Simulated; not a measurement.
**Simulated STM of Pb(110) with every third atom of each close-packed row removed**

Aim: Tersoff-Hamann images and vacuum spectra of Pb(110) with every third atom of each close-packed row removed.

Method: plane-wave DFT, PBE-D3(BJ), built-in PAW, in the first sound run; inputs show where later runs differ.

Report form: the programs' logs are mostly left out.

## (1) The structure

The cell holds 14 atoms: 14 Pb. Its edges and angles: a = 4.950 Å, b = 10.501 Å, c = 24.000 Å, α = 90.0°, β = 90.0°, γ = 90.0°. Vacuum lies along c.

## (2) Relaxing the slab

The structure is relaxed first, because levels and dipoles at a surface follow the positions of the outer atoms.

input.yaml

```yaml
crystal:
  lattice:
    - [4.95, 0.0, 0.0]
    - [0.0, 10.5005357006, 0.0]
    - [0.0, 0.0, 24.0003571337]
  atoms:
    - { symbol: Pb, position: [0.0, 0.0, 0.3541613965] }
    - { symbol: Pb, position: [0.0, 0.33333333, 0.3541613965] }
    - { symbol: Pb, position: [0.0, 0.66666667, 0.3541613965] }
    - { symbol: Pb, position: [0.5, 0.16666667, 0.4270806983] }
    - { symbol: Pb, position: [0.5, 0.5, 0.4270806983] }
    - { symbol: Pb, position: [0.5, 0.83333333, 0.4270806983] }
    - { symbol: Pb, position: [0.0, 0.0, 0.5] }
    - { symbol: Pb, position: [0.0, 0.33333333, 0.5] }
    - { symbol: Pb, position: [0.0, 0.66666667, 0.5] }
    - { symbol: Pb, position: [0.5, 0.16666667, 0.5729193017] }
    - { symbol: Pb, position: [0.5, 0.5, 0.5729193017] }
    - { symbol: Pb, position: [0.5, 0.83333333, 0.5729193017] }
    - { symbol: Pb, position: [0.0, 0.0, 0.6458386035] }
    - { symbol: Pb, position: [0.0, 0.33333333, 0.6458386035] }
kpoints:
  mp_grid: { grid: [6, 3, 1] }
hamiltonian:
  xc: pbe
  dispersion: d3bj
scf:
  occupations: { method: fermi_dirac, width: 0.1 }
  convergence: { dr2_threshold: 1.0e-08 }
efield:
  axis: 3
  dipole_correction: true
  ramp_position: 0.97
  ramp_width: 0.06
relax:
  f_tol: 0.015
  max_steps: 90
  constraints: [{ sites: [0, 1, 2, 3, 4, 5] }]
output:
  write_potential: true
  write_density: true
  volumetric_format: npy
```

Started as:

```
$ dft run input.yaml --threads 4 --pin off --max-ram 12288MiB --backend cpu --events-out ev --progress --plain --runs-dir out
```

Elapsed: 3 min, on 4 threads of Arm Neoverse V1, shared host; peak memory 3 GiB; 11 min of CPU time.

Relaxation path:

| step | energy less that of the first step (eV) | largest force component (eV/Å) |
| --- | --- | --- |
| 1 | 0.0000 | 0.4282 |
| 2 | -0.0661 | 0.0990 |
| 3 | -0.0729 | 0.0317 |
| 4 | -0.0709 | 0.1020 |
| 5 | -0.0737 | 0.0076 |

Relaxation step 4 was tried and not accepted.

The run keeps the 4 symmetry operations that it works with, so distortions that break them were not tested.

The atoms that moved most (Å):

| atom | dx | dy | dz | length |
| --- | --- | --- | --- | --- |
| Pb13 | 0.000 | 0.034 | -0.116 | 0.121 |
| Pb14 | 0.000 | -0.034 | -0.116 | 0.121 |
| Pb12 | 0.000 | 0.029 | -0.037 | 0.047 |
| Pb11 | 0.000 | -0.029 | -0.037 | 0.047 |
| Pb10 | 0.000 | 0.000 | 0.021 | 0.021 |
| Pb9 | 0.000 | 0.000 | -0.017 | 0.017 |

This step gave:

```yaml
energy_at_zero_smearing: -166691.3576 eV
work_function_upper_face: 3.669 eV
work_function_lower_face: 3.630 eV
dipole_along_the_normal: -0.01115 e·Å
step_between_the_vacuum_levels: 0.03883 eV
```

The relaxation took 5 steps and lowered the energy by 0.074 eV; the largest force on the free atoms ends at 0.0076 eV/Å.

The work function of the upper face is 3.67 eV.

## (3) Band densities for the images

This step: plane-wave DFT, PBE-D3(BJ), built-in PAW; Tersoff-Hamann images.

In the Tersoff-Hamann model the current follows the density of the states between the Fermi level and the bias, at the tip's place. That density is a faint tail, so the mesh is dense, empty bands are added and converged tightly, and narrow windows give the spectrum.

input.yaml

```yaml
crystal:
  lattice:
    - [4.95, 0.0, 0.0]
    - [0.0, 10.5005357006, 0.0]
    - [0.0, 0.0, 24.0003571337]
  atoms:
    - { symbol: Pb, position: [0.0, 1.7e-09, 0.3541613965] }
    - { symbol: Pb, position: [0.0, 0.3333333317, 0.3541613965] }
    - { symbol: Pb, position: [0.0, 0.6666666667, 0.3541613965] }
    - { symbol: Pb, position: [0.5, 0.1666666667, 0.4270806983] }
    - { symbol: Pb, position: [0.5, 0.5000000017, 0.4270806983] }
    - { symbol: Pb, position: [0.5, 0.8333333317, 0.4270806983] }
    - { symbol: Pb, position: [0.0, 2.81106e-05, 0.4998146754] }
    - { symbol: Pb, position: [0.0, 0.3333052228, 0.4998146754] }
    - { symbol: Pb, position: [0.0, 0.6666666667, 0.499312233] }
    - { symbol: Pb, position: [0.5, 0.1666666667, 0.5737745916] }
    - { symbol: Pb, position: [0.5, 0.4972435947, 0.5713649409] }
    - { symbol: Pb, position: [0.5, 0.8360897386, 0.5713649409] }
    - { symbol: Pb, position: [0.0, 0.003203588, 0.6410150068] }
    - { symbol: Pb, position: [0.0, 0.3301297453, 0.6410150068] }
kpoints:
  mp_grid: { grid: [12, 6, 1] }
hamiltonian:
  xc: pbe
  dispersion: d3bj
scf:
  occupations: { method: fermi_dirac, width: 0.05 }
  convergence: { dr2_threshold: 1.0e-09 }
  n_extra_bands: 28
efield:
  axis: 3
  dipole_correction: true
  ramp_position: 0.97
  ramp_width: 0.06
output:
  band_densities:
    - { e_range: [-0.05, 0] }
    - { e_range: [-0.4, 0] }
    - { e_range: [-1.2, 0] }
    - { e_range: [0, 0.05] }
    - { e_range: [0, 0.4] }
    - { e_range: [0, 1.2] }
    - { e_range: [-2.0, -1.8] }
    - { e_range: [-1.8, -1.6] }
    - { e_range: [-1.6, -1.4] }
    - { e_range: [-1.4, -1.2] }
    - { e_range: [-1.2, -1.0] }
    - { e_range: [-1.0, -0.8] }
    - { e_range: [-0.8, -0.6] }
    - { e_range: [-0.6, -0.4] }
    - { e_range: [-0.4, -0.2] }
    - { e_range: [-0.2, 0.0] }
    - { e_range: [0.0, 0.2] }
    - { e_range: [0.2, 0.4] }
    - { e_range: [0.4, 0.6] }
    - { e_range: [0.6, 0.8] }
    - { e_range: [0.8, 1.0] }
    - { e_range: [1.0, 1.2] }
    - { e_range: [1.2, 1.4] }
    - { e_range: [1.4, 1.6] }
    - { e_range: [1.6, 1.8] }
    - { e_range: [1.8, 2.0] }
  band_residual_tolerance: 0.0001
  dos: { projected: true, e_range: [-5, 4] }
  write_potential: true
  write_density: true
  volumetric_format: npy
```

Run time: 4 min. Hardware: 4 threads; peak memory 5.9 GiB.

Numbers from this step:

| Property | Result |
| --- | --- |
| energy at zero smearing | -166691.3255 eV |
| work function, upper face | 3.652 eV |
| work function, lower face | 3.610 eV |
| dipole along the normal | -0.01189 e·Å |
| decay constant at -0.05 V | 1.009 Å⁻¹ |
| decay constant at -0.4 V | 1.028 Å⁻¹ |
| decay constant at -1.2 V | 1.096 Å⁻¹ |
| decay constant at +0.05 V | 1.149 Å⁻¹ |
| decay constant at +0.4 V | 0.9728 Å⁻¹ |
| decay constant at +1.2 V | 0.9115 Å⁻¹ |
| step between the vacuum levels | 0.04140 eV |

Tip height over the top atom over a1 and a2. Constant current at the density 5.089e-06 e/Å^3, sample bias +0.05 V.

Ten even steps from '_' (1.66 Å) to '@' (3.40 Å):
```
@@@@@@@@@@%%%%##########%%%%@@@@@@@@
@@@@@@@@%%%%####******####%%%%@@@@@@
@@%%%%%%%%####**********####%%%%%%%%
##########********++********########
********++++++++++++++++++++++******
----========++++++++++++++========--
....::----======++++++======----::..
____..::--======++++++======--::..__
....::----======++++++======----::..
----========++++++++++++++========--
********++++++++++++++++++++++******
##########********++********########
@@%%%%%%%%####**********####%%%%%%%%
@@@@@@@@%%%%####******####%%%%@@@@@@
@@@@@@@@@@%%%%##########%%%%@@@@@@@@
@@@@@@@@@@%%%%##########%%%%@@@@@@@@
@@@@@@@@%%%%%%##########%%%%%%@@@@@@
%%%%%%%%%%%%##############%%%%%%%%%%
****##############################**
++++******##################******++
****##############################**
%%%%%%%%%%%%##############%%%%%%%%%%
@@@@@@@@%%%%%%##########%%%%%%@@@@@@
@@@@@@@@@@%%%%##########%%%%@@@@@@@@
```
Columns: a1 from 0 to 0.944; rows upwards: a2 from 0 to 0.958.

Tip height over the top atom over a1 and a2. Constant current at the density 6.394e-04 e/Å^3, sample bias +1.2 V.

Values in Å, 12 rows by 16 columns, each cell a mean:
```
3.39 3.38 3.33 3.26 3.15 3.03 2.90 2.78 2.74 2.79 2.91 3.04 3.17 3.26 3.34 3.38
3.03 3.01 2.96 2.88 2.78 2.66 2.55 2.46 2.42 2.46 2.56 2.68 2.79 2.89 2.97 3.01
2.32 2.30 2.27 2.22 2.16 2.11 2.07 2.04 2.03 2.05 2.07 2.12 2.17 2.23 2.27 2.31
1.59 1.61 1.64 1.67 1.71 1.75 1.78 1.80 1.80 1.79 1.77 1.75 1.71 1.67 1.63 1.60
1.89 1.89 1.88 1.88 1.88 1.88 1.88 1.89 1.89 1.89 1.88 1.88 1.88 1.88 1.89 1.89
2.72 2.70 2.65 2.58 2.49 2.39 2.31 2.24 2.22 2.25 2.31 2.40 2.50 2.59 2.66 2.70
3.25 3.23 3.18 3.11 3.00 2.88 2.75 2.65 2.60 2.66 2.77 2.90 3.02 3.12 3.19 3.23
3.47 3.46 3.41 3.34 3.24 3.11 2.98 2.86 2.81 2.87 2.99 3.13 3.25 3.34 3.42 3.46
3.47 3.45 3.41 3.33 3.23 3.10 2.96 2.83 2.78 2.84 2.97 3.11 3.24 3.34 3.41 3.46
3.37 3.36 3.31 3.23 3.11 2.98 2.82 2.69 2.63 2.70 2.84 2.99 3.13 3.23 3.31 3.36
3.42 3.40 3.35 3.27 3.17 3.03 2.88 2.75 2.70 2.76 2.90 3.05 3.18 3.28 3.36 3.40
3.50 3.48 3.43 3.36 3.26 3.13 2.99 2.87 2.82 2.89 3.01 3.14 3.27 3.37 3.44 3.48
```
Columns: a1 from 0 to 0.944; rows upwards: a2 from 0 to 0.958.

Tip height over the top atom over a1 and a2. Constant current at the density 1.675e-05 e/Å^3, sample bias +1.2 V.

Values in Å, 12 rows by 16 columns, each cell a mean:
```
5.20 5.19 5.17 5.14 5.10 5.05 5.00 4.97 4.96 4.97 5.01 5.05 5.10 5.14 5.18 5.20
4.98 4.97 4.95 4.91 4.87 4.82 4.78 4.74 4.73 4.75 4.78 4.83 4.87 4.92 4.95 4.97
4.62 4.62 4.59 4.56 4.52 4.48 4.44 4.41 4.40 4.42 4.45 4.49 4.53 4.57 4.60 4.62
4.32 4.31 4.29 4.27 4.24 4.21 4.18 4.16 4.16 4.16 4.18 4.21 4.24 4.27 4.29 4.31
4.44 4.43 4.41 4.38 4.35 4.31 4.28 4.26 4.25 4.26 4.28 4.32 4.35 4.39 4.41 4.43
4.81 4.80 4.78 4.75 4.71 4.66 4.62 4.59 4.57 4.59 4.62 4.66 4.71 4.75 4.79 4.81
5.11 5.10 5.08 5.04 5.00 4.95 4.91 4.87 4.86 4.88 4.91 4.96 5.00 5.05 5.08 5.10
5.26 5.26 5.23 5.20 5.16 5.11 5.07 5.04 5.03 5.04 5.07 5.12 5.16 5.21 5.24 5.26
5.31 5.30 5.28 5.25 5.21 5.16 5.12 5.09 5.08 5.09 5.12 5.17 5.21 5.25 5.28 5.30
5.31 5.30 5.28 5.25 5.20 5.16 5.12 5.09 5.08 5.09 5.12 5.17 5.21 5.25 5.28 5.30
5.31 5.30 5.28 5.25 5.21 5.16 5.12 5.09 5.08 5.09 5.13 5.17 5.21 5.25 5.28 5.30
5.30 5.29 5.27 5.24 5.19 5.15 5.11 5.07 5.06 5.08 5.11 5.15 5.20 5.24 5.27 5.29
```
Columns: a1 from 0 to 0.944; rows upwards: a2 from 0 to 0.958.

Tip height over the top atom over a1 and a2. Constant current at the density 3.341e-06 e/Å^3, sample bias -1.2 V.

Ten even steps from '0' (4.23 Å) to '9' (5.28 Å):
```
999888777777788899
888887766666778888
777776665556667777
666665544444556666
555444333333344455
333322221112222333
111111000000011111
111000000000000011
111111000000011111
333322221112222333
555444333333344455
666665544444556666
777776665556667777
888887766666778888
999888777777788899
999998877777889999
999998877777889999
999998877777889999
999998877777889999
999998877777889999
999998877777889999
999998877777889999
999998877777889999
999998877777889999
```
Columns: a1 from 0 to 0.944; rows upwards: a2 from 0 to 0.958.

Density over a1 and a2. Constant height 5 Å over the top atom, sample bias +0.4 V.

Ten even steps from '0' (0.63 × 1e-6 e/Å³) to '9' (8.58 × 1e-6 e/Å³):
```
655544333333344555
444433322222333444
333222211111222233
111111111111111111
111000000000000011
000000000000000000
000000000000000000
000000000000000000
000000000000000000
000000000000000000
111000000000000011
111111111111111111
333222211111222233
444433322222333444
655544333333344555
777655444344455677
888766544444566788
998876554445567889
999876655555667899
999877655555677899
999876655555667899
998876554445567889
888766544444566788
777655444344455677
```
Columns: a1 from 0 to 0.944; rows upwards: a2 from 0 to 0.958.

Local density of states 4 A over the top atom against energy, zero at the Fermi level; values in e/(Å³ eV):

| energy (eV) | mean over the cell | over Pb (atom 13) |
| --- | --- | --- |
| -1.90 | 6.9e-6 | 1.7e-5 |
| -1.70 | 6.9e-6 | 1.5e-5 |
| -1.50 | 6.7e-6 | 1.5e-5 |
| -1.30 | 1.1e-5 | 2.2e-5 |
| -1.10 | 1.3e-5 | 2.5e-5 |
| -0.90 | 2.5e-5 | 5.4e-5 |
| -0.70 | 2.4e-5 | 6.1e-5 |
| -0.50 | 1.7e-5 | 4.0e-5 |
| -0.30 | 2.1e-5 | 4.2e-5 |
| -0.10 | 5.2e-5 | 1.0e-4 |
| -0.03 | 1.1e-4 | 2.2e-4 |
| 0.03 | 1.0e-5 | 2.2e-5 |
| 0.10 | 4.5e-5 | 1.1e-4 |
| 0.30 | 8.3e-5 | 1.7e-4 |
| 0.50 | 6.0e-5 | 1.2e-4 |
| 0.70 | 8.2e-5 | 1.9e-4 |
| 0.90 | 1.2e-4 | 2.5e-4 |
| 1.10 | 1.4e-4 | 3.1e-4 |
| 1.30 | 2.1e-4 | 4.1e-4 |
| 1.50 | 1.8e-4 | 3.4e-4 |
| 1.70 | 1.9e-4 | 3.5e-4 |
| 1.90 | 4.9e-4 | 8.7e-4 |

States from -0.4 to 0 eV. Table of planar mean of the window's density by height over the top atom:

| height over the top atom (Å) | planar mean of the window's density (e/Å³) |
| --- | --- |
| 1.50 | 0.00195 |
| 1.75 | 0.00125 |
| 2.00 | 7.9e-4 |
| 2.25 | 4.9e-4 |
| 2.50 | 3.0e-4 |
| 2.75 | 1.8e-4 |
| 3.00 | 1.1e-4 |
| 3.25 | 6.7e-5 |
| 3.50 | 4.0e-5 |
| 3.75 | 2.4e-5 |
| 4.00 | 1.4e-5 |
| 4.25 | 8.6e-6 |
| 4.50 | 5.1e-6 |
| 4.75 | 3.1e-6 |
| 5.00 | 1.8e-6 |
| 5.25 | 1.1e-6 |
| 5.50 | 6.4e-7 |
| 5.75 | 3.8e-7 |
| 6.00 | 2.3e-7 |
| 6.25 | 1.3e-7 |
| 6.50 | 8.0e-8 |
| 6.75 | 4.8e-8 |
| 7.00 | 2.9e-8 |

Projected DOS per atom over height of the atomic layer and energy from the Fermi level. Layers: Pb3 Pb3 Pb3 Pb3 Pb2 from below.

Values in states/eV, 22 rows by 5 columns, each cell a mean:
```
0.52 0.77 0.71 0.71 0.43
0.67 0.79 0.83 0.64 0.72
0.70 0.85 0.64 0.76 0.85
0.82 0.84 0.69 0.68 0.95
0.88 0.70 0.65 0.71 0.82
0.93 0.84 0.61 0.89 0.97
1.00 0.59 0.69 0.77 1.11
0.78 0.36 0.52 0.48 0.85
0.90 0.33 0.45 0.45 0.67
0.91 0.46 0.46 0.59 0.82
0.76 0.43 0.46 0.48 0.76
0.65 0.47 0.41 0.46 0.80
0.66 0.67 0.49 0.73 0.86
0.60 0.64 0.60 0.67 0.61
0.77 0.85 0.81 0.80 0.59
0.61 0.83 0.87 0.80 0.53
0.33 0.48 0.60 0.43 0.35
0.12 0.24 0.29 0.20 0.11
0.03 0.08 0.11 0.07 0.02
0.00 0.00 0.00 0.00 0.00
0.00 0.00 0.00 0.00 0.00
0.00 0.00 0.00 0.00 0.00
```
Columns: height of the atomic layer (Å) from 8.5 to 15.4; rows upwards: energy from the Fermi level (eV) from -4.97 to 3.92.

Band density in the cb plane at fractional x = 0.000, with atoms of Pb within 0.2 Å of it.

Ten steps, logarithmic in the rise over the least value, from '0' (0.00 × 1e-3 Å⁻³) to '9' (9.34 × 1e-3 Å⁻³), each cell a mean:
```
00123467878986887776776566776578687653210000
00112457887667776677665555666556787643210000
00012356788777665567766544455567776532100000
00012346778877655556776654444555654322100000
00012345788887665566777654444444443211000000
00012346788888776667777765433333322110000000
00012356776877877776676665433222111000000000
00012356767996787776787565432211110000000000
00012356767986787776786665432221110000000000
00012346787778877677666665433322211100000000
00012346788888766667777665433333332210000000
00012345778887655566777654444455544321000000
00012346778876655566776554444566665432100000
00112456788777766667665544555567776542110000
00113467887766877776665556676456787643210000
00123467878997887776777667786789777653210000
00123467877897887666677777787787577643210000
00123456776778876556777776778765666542110000
00112456677777765446788765567776655432100000
00112345666666665345777653456666554322100000
00112345666667765346777654456776554332100000
00112456777778876456778766677766665432110000
00123457776778887666677777787675576543210000
00123467878997887766777777787898677653210000
```
Columns run along c (16.0 Å, from fractional 0.18 to 0.85 of the cell), rows up along b (10.5 Å). Atoms in or near the plane, at fractional coordinates: Pb at (0.35, 0.00), Pb at (0.35, 0.33), Pb at (0.35, 0.67), Pb at (0.50, 0.00), Pb at (0.50, 0.33), Pb at (0.50, 0.67), Pb at (0.64, 0.00), Pb at (0.64, 0.33).

Band density in the cb plane at fractional x = 0.000, with atoms of Pb within 0.2 Å of it.

Ten steps, logarithmic in the rise over the least value, from '0' (0.00 × 1e-2 Å⁻³) to '9' (2.73 × 1e-2 Å⁻³), each cell a mean:
```
00113467887997888777886777776689788653210000
00012456887778887777666666666678887643210000
00012346778877776667776655556788876542100000
00012345677777665556666655445667765432100000
00012345678877665556666665544555544321000000
00012356788888877777777776544443332210000000
00012457887877888888776787654332221100000000
00012467888997899998888787654322111000000000
00012467887997899998878787654322211000000000
00012356887777888888766776554333222110000000
00012346788887776666767766544444433211000000
00012345677777665555666655545566654321100000
00012345677777666566666654455677776432100000
00012356788778877777776655566788887643110000
00112457886777888777776666676677888653210000
00123467878997888777877777786799787653210000
00123467888987887777788888887898577643210000
00123457887777876667778887788776666542110000
00112456788777765557888876678887765432100000
00112356677777665456788755578888765432100000
00112456777777765456788765678888765432100000
00113456788778776557888876778877765432100000
00123467887777887667777887888786576543110000
00123467878997888777778888886899677643210000
```
Columns run along c (16.0 Å, from fractional 0.18 to 0.85 of the cell), rows up along b (10.5 Å). Atoms in or near the plane, at fractional coordinates: Pb at (0.35, 0.00), Pb at (0.35, 0.33), Pb at (0.35, 0.67), Pb at (0.50, 0.00), Pb at (0.50, 0.33), Pb at (0.50, 0.67), Pb at (0.64, 0.00), Pb at (0.64, 0.33).

Band density in the cb plane at fractional x = 0.000, with atoms of Pb within 0.2 Å of it.

Ten steps, logarithmic in the rise over the least value, from '0' (0.000 Å⁻³) to '9' (0.071 Å⁻³), each cell a mean:
```
00012457887986787787777777787799788653210000
00012356887777777777777777778888887643110000
00012346788887766667777666677888876532100000
00012345677877665556666655666777665421100000
00012345678887766666676666555555543211000000
00012356788888877777777776554443322110000000
00012457887877888887777887654332211000000000
00012467888997898987878887654322110000000000
00012467888996888887877887654322111000000000
00012457888777888887777876554433221100000000
00012346788888776667777766555544432210000000
00012345678877665556666665566666554321000000
00012345678877765566776666667788765432100000
00012356788877776677777666778888887542100000
00012457887776777787777777787787888643210000
00012467878996787787767777886899788653210000
00012457877986787788777787886799788653210000
00012456887777877678878877788777887643210000
00012356778888776667888766778888887543110000
00012345677777766556777666678888876542100000
00012345677777766556777766678898876542110000
00012356788778776667888777778888887643110000
00012457887777877778777887787688787653210000
00012467878996787788767787886899788653210000
```
Columns run along c (16.0 Å, from fractional 0.18 to 0.85 of the cell), rows up along b (10.5 Å). Atoms in or near the plane, at fractional coordinates: Pb at (0.35, 0.00), Pb at (0.35, 0.33), Pb at (0.35, 0.67), Pb at (0.50, 0.00), Pb at (0.50, 0.33), Pb at (0.50, 0.67), Pb at (0.64, 0.00), Pb at (0.64, 0.33).

By hand: a state at energy E under a flat barrier decays with κ = 0.512 √(barrier in eV) Å⁻¹. For the window at +0.05 V the mean barrier is 3.65 − (+0.03) = 3.63 eV, so κ = 0.98 Å⁻¹ for states at the zone centre; the fit gives 1.15 Å⁻¹. It is larger, as for states with momentum along the surface, which decay faster.

Over the biases and setpoints the corrugation runs from 0.97 to 2.0 Å.

(Part 1 of 2 ends here.)

[Logs are printed without paths, hosts, clocks, repeated set-up lines and the standing remarks that a program may print on its own settings, such as how far it seeks lower states.]

[Hosts, paths, dates, database ids (printed as entryN), source tags and the programs' standing remarks are cut or masked in the printed files.]
